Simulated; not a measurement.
## Decaying states in the gap of CsKTl2F6

Wanted: the relaxed cell of CsKTl2F6, its band edges and its decay constants. It is built by putting K for part of the Cs in the CsTlF3 structure of space group Fm-3m, with the volume rescaled by atomic radii. The parent structure comes from the Materials Project.

Calculated with an electronic-structure code; LDA DFT, plane waves, PAW files, in the first sound run; inputs show where later runs differ.

Most raw output is cut from this account.

The structure was built from a prototype and need not be the compound's stable phase.

**1. The starting structure**

It takes space group F-43m (No. 216, cubic). Conventional cell: a = 9.298 Å, b = 9.298 Å, c = 9.298 Å, α = 90.00°, β = 90.00°, γ = 90.00°. Nearest to K lie 12 F at 3.29 Å. Nearest to Cs lie 12 F at 3.29 Å. Tl has 6 F at 2.53 Å nearest. Nearest to Tl lie 6 F at 2.12 Å. Nearest to F lie 2 Tl at 2.12 to 2.53 Å and 2 Cs at 3.29 Å and 2 K at 3.29 Å. It derives from CsTlF3. K for part of the Cs in the CsTlF3 structure of space group Fm-3m. Farther neighbours and most contacts between anions are not listed.

**2. Relaxing the new crystal**

The substituted atoms don't fit the parent's cell, so cell and atoms relax together. A small smearing keeps the run stable in case the gap closes on the way.

File input.yaml:

```yaml
crystal:
  lattice:
    - [0.0, 4.6489945323, 4.6489945323]
    - [4.6489945323, 0.0, 4.6489945323]
    - [4.6489945323, 4.6489945323, 0.0]
  atoms:
    - { symbol: K, position: [0.75, 0.75, 0.75] }
    - { symbol: Cs, position: [0.25, 0.25, 0.25] }
    - { symbol: Tl, position: [0.5, 0.5, 0.5] }
    - { symbol: Tl, position: [0.0, 0.0, 0.0] }
    - { symbol: F, position: [0.77234001, 0.22765999, 0.22765999] }
    - { symbol: F, position: [0.22765999, 0.22765999, 0.77234001] }
    - { symbol: F, position: [0.22765999, 0.77234001, 0.77234001] }
    - { symbol: F, position: [0.22765999, 0.77234001, 0.22765999] }
    - { symbol: F, position: [0.77234001, 0.22765999, 0.77234001] }
    - { symbol: F, position: [0.77234001, 0.77234001, 0.22765999] }
kpoints:
  mp_grid: { grid: [4, 4, 4] }
scf:
  occupations: { method: gaussian, width: 0.03 }
hamiltonian:
  xc: lda
output:
  forces: true
  stress: true
relax:
  f_tol: 0.02
  max_steps: 60
  cell: {}
```

Started as:

```bash
$ dft run input.yaml --threads 2 --pin off --max-ram 4096MiB --backend cpu --events-out ev --progress --plain --runs-dir out
```

Wall time 11 s (2 threads of Arm Neoverse V2, shared host); peak memory 0.45 GiB.

The steps of the relaxation:

| step | energy less that of the first step (eV) | largest force component (eV/Å) | pressure (GPa) | volume (Å³) |
| --- | --- | --- | --- | --- |
| 1 | 0.0000 | 0.5313 | 0.75 | 200.96 |
| 2 | -0.0656 | 0.0078 | 0.37 | 197.96 |
| 3 | -0.0614 | 0.0039 | -0.07 | 199.74 |
| 4 | -0.0623 | 0.0006 | 0.00 | 199.48 |
| 5* | -0.0565 | 0.0006 | -0.05 | 199.48 |

Relaxation steps marked * repeat the geometry before them on a plane-wave basis chosen anew for their cell, so energy and pressure can jump there.

Forces are held to the 24 operations that the run works with; a distortion that breaks them can't arise in this run.

| conventional cell, symmetrised | before | after | change |
| --- | --- | --- | --- |
| a (Å) | 9.298 | 9.275 | -0.2 % |
| b (Å) | 9.298 | 9.275 | -0.2 % |
| c (Å) | 9.298 | 9.275 | -0.2 % |
| volume (Å³/atom) | 20.10 | 19.95 | -0.7 % |

The atoms that moved most (Å, as changes of fractional coordinates times the final cell):

| atom | dx | dy | dz | length |
| --- | --- | --- | --- | --- |
| F7 | -0.040 | 0.000 | 0.000 | 0.040 |
| F9 | 0.000 | -0.040 | 0.000 | 0.040 |
| F10 | 0.000 | 0.000 | -0.040 | 0.040 |
| F5 | 0.040 | 0.000 | 0.000 | 0.040 |
| F8 | 0.000 | 0.040 | 0.000 | 0.040 |
| F6 | 0.000 | 0.000 | 0.040 | 0.040 |

Final coordinates:

```cif
data_structure
_symmetry_space_group_name_H-M 'P 1'
_symmetry_Int_Tables_number 1
_cell_length_a 6.5585
_cell_length_b 6.5585
_cell_length_c 6.5585
_cell_angle_alpha 60.000
_cell_angle_beta 60.000
_cell_angle_gamma 60.000
_cell_volume 199.48
loop_
_atom_site_label
_atom_site_type_symbol
_atom_site_fract_x
_atom_site_fract_y
_atom_site_fract_z
_atom_site_occupancy
K1 K 0.75000 0.75000 0.75000 1
Cs2 Cs 0.25000 0.25000 0.25000 1
Tl3 Tl 0.50000 0.50000 0.50000 1
Tl4 Tl 0.00000 0.00000 0.00000 1
F5 F 0.76808 0.23192 0.23192 1
F6 F 0.23192 0.23192 0.76808 1
F7 F 0.23192 0.76808 0.76808 1
F8 F 0.23192 0.76808 0.23192 1
F9 F 0.76808 0.23192 0.76808 1
F10 F 0.76808 0.76808 0.23192 1
```

This step gave:

```
free energy  : -34061.7682 eV
Fermi energy : 5.314 eV
pressure     : -0.04665 GPa
```

The largest force component on a free atom ends at 6.0e-4 eV/Å.

**3. Band edges**

The energy window and the wavevectors of the next steps follow from the band edges, so these are searched first, off the mesh as well.

File input.yaml:

```yaml
crystal:
  lattice:
    - [0.0, 4.637566601, 4.637566601]
    - [4.637566601, 0.0, 4.637566601]
    - [4.637566601, 4.637566601, 0.0]
  atoms:
    - { symbol: K, position: [0.75, 0.75, 0.75] }
    - { symbol: Cs, position: [0.25, 0.25, 0.25] }
    - { symbol: Tl, position: [0.5, 0.5, 0.5] }
    - { symbol: Tl, position: [0.0, 0.0, 0.0] }
    - { symbol: F, position: [0.7680757141, 0.2319242859, 0.2319242859] }
    - { symbol: F, position: [0.2319242859, 0.2319242859, 0.7680757141] }
    - { symbol: F, position: [0.2319242859, 0.7680757141, 0.7680757141] }
    - { symbol: F, position: [0.2319242859, 0.7680757141, 0.2319242859] }
    - { symbol: F, position: [0.7680757141, 0.2319242859, 0.7680757141] }
    - { symbol: F, position: [0.7680757141, 0.7680757141, 0.2319242859] }
kpoints:
  mp_grid: { grid: [4, 4, 4] }
  band_path: { path: [VBM, CBM], npoints: 30 }
scf:
  occupations: { method: fixed }
hamiltonian:
  xc: lda
output:
  eigenvalues: true
  write_potential: true
  write_density: true
  volumetric_format: npy
  elf: true
```

Run time: 23 s. Hardware: 2 threads; peak memory 0.54 GiB.

This step gave:

- Fermi energy: 4.533 eV
- gap on the k-mesh: 1.563 eV
- gap on path: 1.563 eV, by band count; negative where bands overlap
- direct gap on path: 2.226 eV
- edge places on path: 0, 0.5867 1/A along the path

The electronic bands at the labelled points (eV, zero at the Fermi level (highest filled level under fixed occupations); v1 is the highest filled band, c1 the lowest empty one):

| point | v4 | v3 | v2 | v1 | c1 | c2 | c3 | c4 |
| --- | --- | --- | --- | --- | --- | --- | --- | --- |
| VBM | -3.20 | -3.06 | -2.39 | 0.00 | 2.46 | 4.16 | 5.37 | 5.37 |
| halfway | -3.18 | -3.11 | -2.64 | -0.31 | 2.00 | 4.61 | 5.28 | 5.37 |
| CBM | -3.15 | -2.92 | -2.92 | -0.66 | 1.56 | 5.34 | 5.37 | 5.37 |

Valence density in the ac plane of the conventional cell at fractional y = 0.250, with atoms of K and Cs and F within 0.2 Å of it. It is the smooth field of the valence electrons, not physical close to the nuclei.

Values in units of 1e0 e/Å³, 13 rows by 16 columns, each cell a mean:
```
3.7 0.5 0.1 0.0 0.0 0.0 0.2 2.6 3.7 0.5 0.0 0.0 0.0 0.0 0.2 2.6
0.2 0.1 0.2 0.4 0.5 0.2 0.1 0.1 0.2 0.1 0.1 0.2 0.3 0.1 0.0 0.1
0.0 0.1 0.6 0.9 0.8 0.8 0.2 0.0 0.0 0.0 0.4 2.3 2.8 0.8 0.1 0.0
0.0 0.1 0.7 0.8 0.6 0.9 0.2 0.0 0.0 0.0 0.6 3.0 3.5 1.1 0.1 0.0
0.1 0.1 0.3 0.6 0.7 0.4 0.1 0.1 0.1 0.0 0.1 0.5 0.6 0.2 0.0 0.1
1.9 0.3 0.1 0.1 0.1 0.1 0.2 1.3 1.9 0.3 0.0 0.0 0.0 0.0 0.2 1.3
7.0 0.8 0.1 0.0 0.0 0.0 0.4 4.8 7.0 0.8 0.1 0.0 0.0 0.0 0.4 4.8
0.8 0.2 0.0 0.0 0.0 0.0 0.1 0.6 0.8 0.2 0.1 0.1 0.1 0.1 0.1 0.6
0.0 0.0 0.2 0.9 1.2 0.3 0.0 0.0 0.0 0.1 0.4 0.8 0.9 0.5 0.1 0.0
0.0 0.0 0.7 3.3 3.8 1.3 0.1 0.0 0.0 0.1 0.8 0.7 0.5 1.0 0.2 0.0
0.0 0.0 0.3 1.6 2.0 0.6 0.0 0.0 0.0 0.1 0.5 0.9 0.9 0.7 0.1 0.0
0.3 0.1 0.0 0.1 0.1 0.0 0.1 0.3 0.3 0.1 0.1 0.2 0.3 0.1 0.1 0.3
5.6 0.7 0.0 0.0 0.0 0.0 0.3 3.8 5.6 0.7 0.1 0.0 0.0 0.0 0.3 3.8
```
Columns run along a (9.3 Å), rows up along c (9.3 Å), edges of the conventional cell, whose origin can differ from the input's. Atoms in or near the plane, at fractional coordinates: K at (0.25, 0.25), K at (0.75, 0.75), Cs at (0.75, 0.25), Cs at (0.25, 0.75), F at (0.50, 0.00), F at (0.00, 0.50), F at (0.00, 0.00), F at (0.50, 0.50).

ELF in the ac plane of the conventional cell at fractional y = 0.250, with atoms of K and Cs and F within 0.2 Å of it. It is the smooth field of the valence electrons, not physical close to the nuclei.

Values, 13 rows by 16 columns, each cell a mean:
```
0.77 0.56 0.08 0.09 0.12 0.06 0.41 0.76 0.77 0.61 0.12 0.01 0.01 0.05 0.47 0.76
0.32 0.11 0.36 0.73 0.77 0.50 0.13 0.26 0.35 0.15 0.10 0.40 0.46 0.19 0.10 0.32
0.02 0.32 0.84 0.64 0.52 0.84 0.51 0.05 0.01 0.05 0.60 0.84 0.82 0.73 0.16 0.01
0.02 0.40 0.85 0.48 0.33 0.83 0.60 0.06 0.01 0.08 0.68 0.82 0.78 0.80 0.20 0.01
0.17 0.11 0.54 0.82 0.84 0.67 0.17 0.13 0.20 0.07 0.22 0.60 0.65 0.34 0.05 0.17
0.72 0.44 0.09 0.23 0.27 0.09 0.29 0.69 0.74 0.50 0.08 0.03 0.04 0.03 0.37 0.71
0.73 0.69 0.16 0.01 0.01 0.07 0.56 0.77 0.74 0.68 0.15 0.01 0.01 0.06 0.54 0.78
0.66 0.39 0.05 0.09 0.12 0.05 0.27 0.61 0.64 0.31 0.11 0.39 0.44 0.19 0.20 0.58
0.10 0.04 0.34 0.74 0.77 0.49 0.07 0.09 0.08 0.14 0.68 0.83 0.81 0.77 0.28 0.07
0.00 0.09 0.72 0.81 0.75 0.81 0.23 0.01 0.02 0.44 0.86 0.40 0.22 0.82 0.63 0.07
0.04 0.04 0.49 0.82 0.83 0.65 0.10 0.03 0.04 0.24 0.78 0.75 0.69 0.84 0.40 0.04
0.51 0.25 0.06 0.24 0.28 0.09 0.15 0.46 0.47 0.19 0.23 0.58 0.64 0.33 0.12 0.41
0.76 0.66 0.15 0.01 0.00 0.06 0.53 0.78 0.75 0.63 0.12 0.04 0.04 0.05 0.49 0.77
```
Columns run along a (9.3 Å), rows up along c (9.3 Å), edges of the conventional cell, whose origin can differ from the input's. Atoms in or near the plane, at fractional coordinates: K at (0.25, 0.25), K at (0.75, 0.75), Cs at (0.75, 0.25), Cs at (0.25, 0.75), F at (0.50, 0.00), F at (0.00, 0.50), F at (0.00, 0.00), F at (0.50, 0.50).

Electrostatic potential energy in the ac plane of the conventional cell at fractional y = 0.250, with atoms of K and Cs and F within 0.2 Å of it. With pseudopotentials it is smooth inside the atoms' cores, unlike the true potential.

Values in eV, 13 rows by 16 columns, each cell a mean:
```
-18   7   9   8   8   9   9 -11 -18   7   9   9   8   9   9 -11
 10   9   5  -2  -4   3   8  10  10   9   7   3   2   6   9  10
  9   6  -8 -18 -18 -14   4   9   9   7  -2 -26 -29  -8   6   9
  9   6 -11 -18 -17 -16   3   8   9   7  -4 -31 -34 -12   6   9
 10   8   2  -9 -10  -1   7  10  10   9   5  -3  -5   3   8  10
 -6   8   9   7   7   8   9  -2  -6   8   9   8   8   9  10  -2
-32   3  10   9   9  10   8 -25 -32   3  10   9   9  10   8 -25
  2   9   9   7   7   8   9   5   2   9   8   6   5   7   9   5
 10   8   3 -10 -13   1   7   9  10   8  -1 -14 -15  -5   6   9
  9   7  -6 -34 -36 -15   6   9   9   6 -12 -17 -16 -17   3   8
  9   8   1 -19 -22  -4   7   9   9   7  -5 -17 -18 -10   5   9
  8   9   8   5   5   7   9   9   8   9   7   2   1   6   9   9
-26   4  10   9   9   9   9 -19 -27   4  10   9   9   9   9 -19
```
Columns run along a (9.3 Å; values clipped at the 3rd and 97th percentile), rows up along c (9.3 Å), edges of the conventional cell, whose origin can differ from the input's. Atoms in or near the plane, at fractional coordinates: K at (0.25, 0.25), K at (0.75, 0.75), Cs at (0.75, 0.25), Cs at (0.25, 0.75), F at (0.50, 0.00), F at (0.00, 0.50), F at (0.00, 0.00), F at (0.50, 0.50).

The searched edges give 1.56 eV, as on the mesh.

**4. Decaying states in the gap**

This step: LDA DFT, plane waves, PAW files; complex bands by layer matching along the plane's normal.

The same crystal is laid in a cell whose first two vectors span the (111) plane (indices of the standard conventional cell, whose axes can be ordered otherwise than in the bulk input). At fixed energy and wavevector in the plane the solver finds all kz, real and complex. A few wavevectors are listed, (0, 0) and (-0.5, -0.5) in units of the plane's reciprocal vectors; the slowest state needn't be among them.

File input.yaml:

```yaml
crystal:
  lattice:
    - [6.558509584, 0.0, 0.0]
    - [3.279254792, 5.67983591, 0.0]
    - [0.0, 3.786557274, 5.355000651]
  atoms:
    - { symbol: K, position: [0.25, 0.5, 0.75] }
    - { symbol: Cs, position: [0.75, 0.5, 0.25] }
    - { symbol: Tl, position: [0.5, 0.0, 0.5] }
    - { symbol: Tl, position: [0.0, 0.0, 0.0] }
    - { symbol: F, position: [0.7680757141, 0.0, 0.2319242859] }
    - { symbol: F, position: [0.7680757141, 0.4638485718, 0.7680757141] }
    - { symbol: F, position: [0.2319242859, 0.0, 0.7680757141] }
    - { symbol: F, position: [0.2319242859, 0.0, 0.2319242859] }
    - { symbol: F, position: [0.7680757141, 0.0, 0.7680757141] }
    - { symbol: F, position: [0.2319242859, 0.5361514282, 0.2319242859] }
kpoints:
  mp_grid: { grid: [6, 6, 6] }
scf:
  occupations: { method: fixed }
hamiltonian:
  xc: lda
output:
  eigenvalues: true
  transmission:
    leads: [[0, 0]]
    kpoints: [[0.0, 0.0], [-0.5, -0.5]]
    e_range: [-1.0, 2.56]
    de: 0.09
```

Elapsed: 63 s, on 2 threads; peak memory 1 GiB; 1.8 min of CPU time.

This step gave:

| Item | Value |
| --- | --- |
| free energy | -34061.7686 eV |
| level to which the leads are filled | 0.7814 eV from the Fermi level |
| decay constant at the filling level, zone centre | 0.1856 Å⁻¹ |
| decay constant at the filling level, slowest listed point | 0.1856 Å⁻¹ |

K parallel (0, 0); values up to 1.5 1/Å, a degenerate pair printed once or twice; energies at which all values exceed this have no row. The Im kz of the slowest decaying states by energy, zero at the highest filled level on the SCF mesh:

| energy (eV) | decay 1 (Å⁻¹) | decay 2 (Å⁻¹) | decay 3 (Å⁻¹) | decay 4 (Å⁻¹) |
| --- | --- | --- | --- | --- |
| -1.00 | 0.476 | 0.599 | 0.730 | 0.790 |
| -0.82 | 0.492 | 0.608 | 0.739 | 0.787 |
| -0.64 | 0.0396 | 0.506 | 0.617 | 0.747 |
| -0.46 | 0.110 | 0.518 | 0.625 | 0.753 |
| -0.28 | 0.145 | 0.527 | 0.633 | 0.759 |
| -0.10 | 0.167 | 0.534 | 0.641 | 0.763 |
| -0.01 | 0.175 | 0.537 | 0.645 | 0.763 |
| 0.08 | 0.181 | 0.540 | 0.650 | 0.758 |
| 0.26 | 0.19 | 0.544 | 0.659 | 0.748 |
| 0.44 | 0.194 | 0.547 | 0.671 | 0.733 |
| 0.62 | 0.192 | 0.548 | 0.700 | 0.772 |
| 0.80 | 0.186 | 0.547 | 0.698 | 0.772 |
| 0.89 | 0.180 | 0.547 | 0.697 | 0.772 |
| 1.07 | 0.164 | 0.544 | 0.695 | 0.771 |
| 1.25 | 0.138 | 0.541 | 0.692 | 0.769 |
| 1.43 | 0.0950 | 0.536 | 0.689 | 0.766 |
| 1.61 | 0.530 | 0.686 | 0.763 | 1.00 |
| 1.79 | 0.523 | 0.682 | 0.758 | 1.00 |
| 1.97 | 0.514 | 0.679 | 0.753 | 1.01 |
| 2.15 | 0.504 | 0.676 | 0.747 | 1.01 |
| 2.33 | 0.492 | 0.672 | 0.740 | 0.996 |
| 2.51 | 0.479 | 0.669 | 0.732 | 0.976 |

K parallel (-0.5, -0.5); values up to 1.5 1/Å, a degenerate pair printed once or twice; energies at which all values exceed this have no row. Table of Im kz of the slowest decaying states by energy, zero at the highest filled level on the SCF mesh:

| energy (eV) | decay 1 (Å⁻¹) | decay 2 (Å⁻¹) | decay 3 (Å⁻¹) | decay 4 (Å⁻¹) |
| --- | --- | --- | --- | --- |
| -1.00 | 0.213 | 0.426 | 0.533 | 0.661 |
| -0.73 | 0.105 | 0.421 | 0.567 | 0.677 |
| -0.46 | 0.412 | 0.596 | 0.690 | 0.759 |
| -0.28 | 0.404 | 0.612 | 0.698 | 0.767 |
| -0.01 | 0.388 | 0.634 | 0.709 | 0.778 |
| 0.26 | 0.235 | 0.367 | 0.653 | 0.719 |
| 0.53 | 0.317 | 0.340 | 0.669 | 0.728 |
| 0.80 | 0.304 | 0.371 | 0.682 | 0.737 |
| 0.98 | 0.273 | 0.397 | 0.690 | 0.743 |
| 1.25 | 0.209 | 0.426 | 0.700 | 0.754 |
| 1.52 | 0.0808 | 0.446 | 0.707 | 0.767 |
| 1.79 | 0.459 | 0.713 | 0.768 | 0.786 |
| 1.97 | 0.464 | 0.716 | 0.763 | 0.803 |
| 2.24 | 0.468 | 0.718 | 0.755 | 0.839 |
| 2.51 | 0.0879 | 0.469 | 0.719 | 0.746 |

K parallel (-0.5, -0.5). The Re kz of states that move upwards, channel 1 by energy, zero at the highest filled level on the SCF mesh:

| energy (eV) | Re kz of states that move upwards, channel 1 (Å⁻¹) |
| --- | --- |
| -1.00 | - |
| -0.91 | - |
| -0.73 | - |
| -0.64 | 0.261 |
| -0.55 | 0.343 |
| -0.37 | 0.454 |
| -0.28 | 0.505 |
| -0.19 | 0.560 |
| -0.01 | -0.437 |
| 0.08 | - |
| 0.17 | - |
| 0.35 | - |
| 0.44 | - |
| 0.53 | - |
| 0.71 | - |
| 0.80 | - |
| 0.98 | - |
| 1.07 | - |
| 1.16 | - |
| 1.34 | - |
| 1.43 | - |
| 1.52 | - |
| 1.70 | 0.347 |
| 1.79 | 0.395 |
| 1.88 | 0.436 |
| 2.06 | 0.513 |
| 2.15 | 0.552 |
| 2.24 | -0.580 |
| 2.42 | -0.465 |
| 2.51 | - |

At the listed wavevectors the last open channel is at -0.01 eV and the next at +1.61 eV on the grid. At +0.80 eV, the grid energy nearest the filling level (the middle of the gap on the SCF mesh), the slowest state at the listed wavevectors decays with κ = 0.186 Å⁻¹, its amplitude falling by e over 5.4 Å. Through 1 nm of this crystal that state's transmission falls by exp(−2 × 0.186 Å⁻¹ × 10 Å) = 0.024.

**5. Decay over the two-dimensional zone**

The listed points could miss the slowest state, so one energy near mid-gap is solved on a mesh of 10×10.

input.yaml, as its differences from that of step 4:

```diff
@@ -24,6 +24,2 @@
   eigenvalues: true
-  transmission:
-    leads: [[0, 0]]
-    kpoints: [[0.0, 0.0], [-0.5, -0.5]]
-    e_range: [-1.0, 2.56]
-    de: 0.09
+  transmission: { leads: [[0, 0]], kmesh: [10, 10], e_range: [0.78, 0.79], de: 0.05 }
```

The job ended after 52 s (2 threads; peak memory 1.3 GiB; 1.7 min of CPU time).

This step gave:

- least decay constant on the mesh: 0.1866 Å⁻¹

Slowest decay constant (1/Å; 0 where a channel is open) over k1 and k2. At 0.7800 eV from the Fermi level.

Ten even steps from '0' (0.187) to '9' (0.432):
```
6797665456
8998532235
8784211124
6652100125
4631000136
6521001256
8421112487
8532235899
6654566797
4688646886
```
Columns: k1 (b1) from -0.5 to 0.4; rows upwards: k2 (b2) from -0.5 to 0.4.

The least value on the mesh is 0.187 Å⁻¹ at +0.78 eV. At that energy the listed points give about 0.187 Å⁻¹ by interpolation, so the mesh holds no clearly slower state.

[end of part 1 of 2]

[Logs are printed without paths, hosts, clocks, repeated set-up lines and the standing remarks that a program may print on its own settings, such as how far it seeks lower states.]

[Hosts, paths, dates, database ids (printed as entryN), source tags and the programs' standing remarks are cut or masked in the printed files.]
